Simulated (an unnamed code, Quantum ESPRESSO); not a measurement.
# Au(111), 4 layers, one monolayer of Cl on fcc sites: capacitance across a vacuum gap, part 2 of 6

Aim: potential against charge for Au(111), 4 layers, one monolayer of Cl on fcc sites facing a metal electrode, and the capacitance that follows.

Quantum ESPRESSO 7.5; plane-wave DFT, PBE, GBRV ultrasoft pseudopotentials; geometry by the unnamed code with PAW datasets.

So far. Step 2 (Geometry from the unnamed code): The relaxation lowers the energy by 226 meV an atom. Held were the atoms numbered 1 and 2; the forces quoted are those on the free ones.

## 3. Self-consistent run: charge -0.0216 e

ESM with bc3 puts vacuum below and a metal electrode at the cell's upper end, z = c/2, which holds the counter charge and sets the zero of potential. tot_charge counts missing electrons, so a negative value adds electrons. The energies and forces that the log prints for charged cells are not used here.

Level of this step: plane-wave DFT, PBE, GBRV ultrasoft pseudopotentials (Quantum ESPRESSO 7.5).

The input, q0.in:

```
&control
  prefix = 'q0'
  outdir = './out'
  pseudo_dir = './pseudo'
  calculation = 'scf'
  tprnfor = .true.
/
&system
  ibrav = 0
  nat = 5
  ntyp = 2
  ecutwfc = 40
  ecutrho = 200
  occupations = 'smearing'
  smearing = 'mv'
  degauss = 0.02
  assume_isolated = 'esm'
  esm_bc = 'bc3'
  tot_charge = -0.0216
/
&electrons
  conv_thr = 1e-08
  mixing_beta = 0.4
  electron_maxstep = 120
  mixing_mode = 'local-TF'
/
ATOMIC_SPECIES
  Au  196.9666  au_pbe_v1.uspp.F.UPF
  Cl  35.4500  cl_pbe_v1.4.uspp.F.UPF
CELL_PARAMETERS angstrom
  2.88499566719813 0.00000000000000 0.00000000000000
  1.44249783359907 2.49847953760162 0.00000000000000
  0.00000000000000 0.00000000000000 25.06676729490000
ATOMIC_POSITIONS crystal
  Au  -0.000000000000 -0.000000000000 -0.149075787076
  Au  0.333333333333 0.333333333333 -0.055103194976
  Au  0.666666666667 0.666666666667 0.042691301239
  Au  -0.000000000000 -0.000000000000 0.140000573519
  Cl  0.333333333333 0.333333333333 0.240830737882
K_POINTS automatic
  12 12 1 0 0 0
```

Command:

```
$ OMP_NUM_THREADS=1 mpirun -n 4 pw.x -nk 4 -in q0.in > q0.out
```

The program printed:

```text
Program PWSCF v.7.5 starts
[citation notice left out]

     Parallel version (MPI & OpenMP), running on       4 processor cores
     Number of MPI processes:                 4
     Threads/MPI process:                     1

     MPI processes distributed on     1 nodes
[...]
Current dimensions of program PWSCF are:
     Max number of different atomic species (ntypx) = 10
     Max number of k-points (npk) =  40000
     Max angular momentum in pseudopotentials (lmaxx) =  4
     Message from routine setup:
     using ibrav=0 with symmetry is DISCOURAGED, use correct ibrav instead

     K-points division:     npool     =       4
     Subspace diagonalization in iterative solution of the eigenvalue problem:
     a serial algorithm will be used

     G-vector sticks info
     --------------------
     sticks:   dense  smooth     PW     G-vecs:    dense   smooth      PW
     Sum         421     313    109                58353    41351    7741

     Using Slab Decomposition

     bravais-lattice index     =            0
     lattice parameter (alat)  =       5.4519  a.u.
     unit-cell volume          =    1219.3149 (a.u.)^3
     number of atoms/cell      =            5
     number of atomic types    =            2
     number of electrons       =        51.02
     number of Kohn-Sham states=           31
     kinetic-energy cutoff     =      40.0000  Ry
     charge density cutoff     =     200.0000  Ry
     scf convergence threshold =      1.0E-08
     mixing beta               =       0.4000
     number of iterations used =            8  local-TF  mixing
     Exchange-correlation=  SLA  PW   PBX  PBC
                           (   1   4   3   4   0   0   0)

     Effective Screening Medium Method
     =================================
     Boundary Conditions: Vacuum-Slab-Metal
     total charge in unit cell        =  -0.0216
     grid points for fit at edges     =        4

     celldm(1)=   5.451852  celldm(2)=   0.000000  celldm(3)=   0.000000
     celldm(4)=   0.000000  celldm(5)=   0.000000  celldm(6)=   0.000000

     crystal axes: (cart. coord. in units of alat)
               a(1) = (   1.000000   0.000000   0.000000 )
               a(2) = (   0.500000   0.866025   0.000000 )
               a(3) = (   0.000000   0.000000   8.688667 )

     reciprocal axes: (cart. coord. in units 2 pi/alat)
               b(1) = (  1.000000 -0.577350  0.000000 )
               b(2) = (  0.000000  1.154701  0.000000 )
               b(3) = (  0.000000  0.000000  0.115092 )

     PseudoPot. # 1 for Au read from file:
     ./pseudo/au_pbe_v1.uspp.F.UPF
     Pseudo is Ultrasoft + core correction, Zval = 11.0
     Generated by new atomic code, or converted to UPF format
     Using radial grid of  985 points,  7 beta functions with:
                l(1) =   0
                l(2) =   0
                l(3) =   1
                l(4) =   1
                l(5) =   2
                l(6) =   2
                l(7) =   3
     Q(r) pseudized with  6 coefficients,  rinner =    1.900   1.900   1.900
                                                       1.900   1.900   1.900
                                                       1.900

     PseudoPot. # 2 for Cl read from file:
     ./pseudo/cl_pbe_v1.4.uspp.F.UPF
     Pseudo is Ultrasoft + core correction, Zval =  7.0
     Generated by new atomic code, or converted to UPF format
     Using radial grid of  909 points,  6 beta functions with:
                l(1) =   0
                l(2) =   0
                l(3) =   1
                l(4) =   1
                l(5) =   2
                l(6) =   2
     Q(r) pseudized with  8 coefficients,  rinner =    1.300   1.300   1.300
                                                       1.300   1.300

     atomic species   valence    mass     pseudopotential
     Au               11.00   196.96660     Au( 1.00)
     Cl                7.00    35.45000     Cl( 1.00)

      6 Sym. Ops. (no inversion) found

   Cartesian axes

     site n.     atom                  positions (alat units)
         1        Au     tau(   1) = (  -0.0000000  -0.0000000  -1.2952699  )
         2        Au     tau(   2) = (   0.5000000   0.2886751  -0.4787733  )
         3        Au     tau(   3) = (   1.0000000   0.5773503   0.3709305  )
         4        Au     tau(   4) = (   0.0000000   0.0000000   1.2164184  )
         5        Cl     tau(   5) = (   0.5000000   0.2886751   2.0924981  )

     number of k points=    19  Marzari-Vanderbilt smearing, width (Ry)=  0.0200
                       cart. coord. in units 2pi/alat
        k(    1) = (   0.0000000   0.0000000   0.0000000), wk =   0.0138889
        k(    2) = (   0.0000000   0.0962250   0.0000000), wk =   0.0833333
        k(    3) = (   0.0000000   0.1924501   0.0000000), wk =   0.0833333
        k(    4) = (   0.0000000   0.2886751   0.0000000), wk =   0.0833333
        k(    5) = (   0.0000000   0.3849002   0.0000000), wk =   0.0833333
        k(    6) = (   0.0000000   0.4811252   0.0000000), wk =   0.0833333
        k(    7) = (   0.0000000  -0.5773503   0.0000000), wk =   0.0416667
        k(    8) = (   0.0833333   0.1443376   0.0000000), wk =   0.0833333
        k(    9) = (   0.0833333   0.2405626   0.0000000), wk =   0.1666667
        k(   10) = (   0.0833333   0.3367877   0.0000000), wk =   0.1666667
[...]
k(   19) = (   0.3333333  -0.5773503   0.0000000), wk =   0.0277778

     Dense  grid:    58353 G-vectors     FFT dimensions: (  25,  25, 216)

     Smooth grid:    41351 G-vectors     FFT dimensions: (  24,  24, 192)

     Check: negative core charge=   -0.000006

     Initial potential from superposition of free atoms

     starting charge      50.9995, renormalised to      51.0216

     negative rho (up, down):  1.564E-02 0.000E+00
     Starting wfcs are   40 randomized atomic wfcs

     Self-consistent Calculation

     iteration #  1     ecut=    40.00 Ry     beta= 0.40
     Davidson diagonalization with overlap
     c_bands:  1 eigenvalues not converged
     ethr =  1.00E-02,  avg # of iterations = 10.1

     negative rho (up, down):  1.863E-02 0.000E+00

     total energy              =    -493.23799418 Ry
     estimated scf accuracy    <       4.12563294 Ry

     iteration #  2     ecut=    40.00 Ry     beta= 0.40
[...]
c_bands:  1 eigenvalues not converged
[...]
negative rho (up, down):  3.356E-02 0.000E+00

[...]
total energy              =    -493.14792859 Ry
     estimated scf accuracy    <       0.04480225 Ry

     iteration #  9     ecut=    40.00 Ry     beta= 0.40
[...]
c_bands:  1 eigenvalues not converged
     c_bands:  1 eigenvalues not converged
     c_bands:  1 eigenvalues not converged
     c_bands:  2 eigenvalues not converged
[...]
negative rho (up, down):  2.817E-02 0.000E+00

[...]
total energy              =    -493.16245307 Ry
     estimated scf accuracy    <       0.02391247 Ry

     iteration # 10     ecut=    40.00 Ry     beta= 0.40
[...]
c_bands:  1 eigenvalues not converged
[...]
negative rho (up, down):  2.607E-02 0.000E+00

[...]
total energy              =    -493.17111407 Ry
     estimated scf accuracy    <       0.01731376 Ry

     iteration # 11     ecut=    40.00 Ry     beta= 0.40
[...]
negative rho (up, down):  2.430E-02 0.000E+00

[...]
total energy              =    -493.17256428 Ry
     estimated scf accuracy    <       0.00205735 Ry

     iteration # 12     ecut=    40.00 Ry     beta= 0.40
[...]
negative rho (up, down):  2.426E-02 0.000E+00

[...]
total energy              =    -493.17518785 Ry
     estimated scf accuracy    <       0.00331315 Ry

     iteration # 13     ecut=    40.00 Ry     beta= 0.40
[...]
negative rho (up, down):  2.280E-02 0.000E+00

[...]
total energy              =    -493.17546823 Ry
     estimated scf accuracy    <       0.00057838 Ry

     iteration # 14     ecut=    40.00 Ry     beta= 0.40
[...]
c_bands:  1 eigenvalues not converged
[...]
negative rho (up, down):  2.096E-02 0.000E+00

[...]
total energy              =    -493.17501920 Ry
     estimated scf accuracy    <       0.00074570 Ry

[...]
iteration # 22     ecut=    40.00 Ry     beta= 0.40
[...]
negative rho (up, down):  1.566E-02 0.000E+00

[...]
total energy              =    -493.17592488 Ry
     estimated scf accuracy    <       0.00000421 Ry

     iteration # 23     ecut=    40.00 Ry     beta= 0.40
[...]
negative rho (up, down):  1.568E-02 0.000E+00

[...]
total energy              =    -493.17607184 Ry
     estimated scf accuracy    <       0.00000363 Ry

     iteration # 24     ecut=    40.00 Ry     beta= 0.40
[...]
negative rho (up, down):  1.565E-02 0.000E+00

[...]
total energy              =    -493.17602601 Ry
     estimated scf accuracy    <       0.00000131 Ry

     iteration # 25     ecut=    40.00 Ry     beta= 0.40
[...]
negative rho (up, down):  1.565E-02 0.000E+00

[...]
total energy              =    -493.17608566 Ry
     estimated scf accuracy    <       0.00000167 Ry

     iteration # 26     ecut=    40.00 Ry     beta= 0.40
[...]
negative rho (up, down):  1.565E-02 0.000E+00

[...]
total energy              =    -493.17607920 Ry
     estimated scf accuracy    <       0.00000010 Ry

     iteration # 27     ecut=    40.00 Ry     beta= 0.40
[...]
negative rho (up, down):  1.566E-02 0.000E+00

[...]
total energy              =    -493.17605722 Ry
     estimated scf accuracy    <       0.00000003 Ry

     iteration # 28     ecut=    40.00 Ry     beta= 0.40
[...]
negative rho (up, down):  1.566E-02 0.000E+00

[...]
total energy              =    -493.17604764 Ry
     estimated scf accuracy    <       0.00000001 Ry

     iteration # 29     ecut=    40.00 Ry     beta= 0.40
[...]
negative rho (up, down):  1.566E-02 0.000E+00

[...]
End of self-consistent calculation

          k = 0.0000 0.0000 0.0000 (  5315 PWs)   bands (ev):

   -19.4631 -12.9021 -11.8751 -10.9192 -10.8039  -8.4465  -8.3583  -8.2469
    -8.2469  -8.1092  -8.1092  -8.0212  -7.8674  -7.8674  -7.7477  -7.7477
    -6.8626  -6.7782  -6.7782  -6.5231  -6.5231  -6.0139  -6.0139  -5.7514
    -5.7514  -4.3743  -2.7851  -2.7851  -2.0015   0.3047   0.7896

          k = 0.0000 0.0962 0.0000 (  5309 PWs)   bands (ev):

   -19.3640 -12.6891 -11.6662 -10.7122 -10.6150  -8.4869  -8.4397  -8.3270
    -8.1543  -8.1140  -8.0237  -7.9921  -7.9421  -7.7767  -7.7455  -7.6197
    -7.2756  -6.8581  -6.8469  -6.5296  -6.4434  -6.1482  -6.0195  -5.7460
    -5.5770  -3.9512  -3.3158  -2.8925  -1.7096   0.4711   0.9472

          k = 0.0000 0.1925 0.0000 (  5259 PWs)   bands (ev):

   -19.0779 -12.0908 -11.1027 -10.1880 -10.1165  -8.7867  -8.6140  -8.5107
    -8.1873  -8.0935  -7.9885  -7.8317  -7.7685  -7.6919  -7.6871  -7.4243
    -7.2710  -7.1141  -6.9019  -6.6839  -6.5565  -6.0637  -6.0399  -5.7351
    -5.0792  -4.5631  -3.2149  -3.1679  -0.9601   0.9694   1.4243

          k = 0.0000 0.2887 0.0000 (  5220 PWs)   bands (ev):

   -18.6429 -11.2762 -10.4690  -9.8409  -9.6038  -9.2051  -8.7449  -8.5714
    -8.2888  -8.0505  -7.9909  -7.7966  -7.6427  -7.5090  -7.2299  -7.2185
    -7.0537  -6.7948  -6.7316  -6.5625  -6.4383  -6.0677  -6.0448  -5.7241
    -5.6757  -4.4868  -3.5085  -2.6412   0.1545   1.7968   2.2300

          k = 0.0000 0.3849 0.0000 (  5214 PWs)   bands (ev):

   -18.1382 -10.6629 -10.2323  -9.8730  -9.6800  -9.5525  -8.9761  -8.4383
    -8.1764  -8.0872  -7.7575  -7.6352  -7.5937  -7.1407  -7.0474  -6.7378
    -6.5472  -6.3318  -6.2589  -6.2376  -6.1024  -5.9924  -5.9012  -5.6837
    -5.3180  -3.8494  -3.8170  -1.9489   1.3067   2.8979   3.0355

          k = 0.0000 0.4811 0.0000 (  5180 PWs)   bands (ev):

   -17.7044 -10.5130 -10.3097  -9.9427  -9.9053  -9.7547  -9.1936  -8.6429
    -8.4517  -8.3180  -7.8698  -7.5043  -7.1925  -7.1616  -6.3536  -6.3332
    -6.1235  -5.9061  -5.7721  -5.6319  -5.4702  -5.4536  -5.3718  -4.9827
    -4.3394  -4.0278  -2.8092  -0.8874   0.1715   1.1024   2.0350

[...]
the Fermi energy is    -3.7219 ev

!    total energy              =    -493.17604426 Ry
     estimated scf accuracy    <          6.9E-09 Ry
     smearing contrib. (-TS)   =       0.00019974 Ry
     internal energy E=F+TS    =    -493.17624400 Ry

     The total energy is F=E-TS. E is the sum of the following terms:
     one-electron contribution =  -47517.48941357 Ry
     hartree contribution      =   23784.48147169 Ry
     xc contribution           =    -258.32250620 Ry
     ewald contribution        =   23498.15420408 Ry

     convergence has been achieved in  29 iterations

     negative rho (up, down):  1.566E-02 0.000E+00

     Forces acting on atoms (cartesian axes, Ry/au):

     atom    1 type  1   force =     0.00000000    0.00000000   -0.02075700
     atom    2 type  1   force =     0.00000000    0.00000000    0.02063938
     atom    3 type  1   force =     0.00000000    0.00000000    0.00026779
     atom    4 type  1   force =     0.00000000    0.00000000   -0.00082646
     atom    5 type  2   force =    -0.00000000   -0.00000000    0.00095359

     Total force =     0.029300     Total SCF correction =     0.000533

[...]
=------------------------------------------------------------------------------=
   JOB DONE.
=------------------------------------------------------------------------------=
[...]
```

This step gave:

* Fermi energy: -3.722 eV
* vacuum line at the lower end of the cell, over the Fermi level: 5.240 eV
* slope of the potential above: -0.5399 eV/Å
* vacuum line at the upper end of the cell, over the Fermi level: 3.723 eV

Electrostatic potential energy of an electron; zero at the Fermi level. Potential energy, planar mean against z:

```csv
z (Å),"potential energy, planar mean (eV)"
-12.5,5.24
-12.0,5.24
-11.5,5.24
-11.0,5.24
-10.5,5.24
-10.0,5.24
-9.5,5.24
-9.0,5.24
-8.5,5.24
-8.0,5.24
-7.5,5.24
-7.0,5.23
-6.5,5.21
-6.0,5.11
-5.5,4.75
-5.0,3.27
-4.5,-0.996
-4.0,-2.34
-3.5,-2.36
-3.0,-1.69
-2.5,0.269
-2.0,-2.59
-1.5,-2.33
-1.0,-2.91
-0.5,-0.786
0.0,0.553
0.5,-2.62
1.0,-2.17
1.5,-2.89
2.0,-0.302
2.5,0.398
3.0,-2.48
3.5,-1.90
4.0,-2.57
4.5,0.874
5.0,3.22
5.5,-3.80
6.0,-18.3
6.5,-5.81
7.0,4.23
7.5,5.98
8.0,6.09
8.5,5.89
9.0,5.63
9.5,5.37
10.0,5.10
10.5,4.82
11.0,4.55
11.5,4.28
12.0,4.01
```

Routines nest. By routine:

```csv
routine,calls
PWSCF,1
electrons,1
c_bands,29
cegterg,145
h_psi,1267
fftw,32551
vloc_psi,1267
sum_band,29
mix_rho,29
calbec,1432
ffts,3503
newd,30
add_vuspsi,1267
s_psi,1267
```

The run needed 29 iterations to bring the estimated error under 1e-08 Ry.

Inside the slab this potential holds the local part of the pseudopotentials, which can be repulsive at the nuclei; only its value in the vacuum has a meaning of its own.

Gauss's law asks for a slope of 180.95 q/A = -0.542 eV/Å in the gap; the run gives -0.540.

(Part 2 of 6 ends here.)

[Logs are printed without paths, hosts, clocks, repeated set-up lines and the standing remarks that a program may print on its own settings, such as how far it seeks lower states.]

[Hosts, paths, dates, database ids (printed as entryN), source tags and the programs' standing remarks are cut or masked in the printed files.]

[Maps of the electrostatic potential energy from the unnamed code leave out the sawtooth potential of an applied field or a dipole correction, so their vacuum need not be flat; planar profiles and work functions include it.]
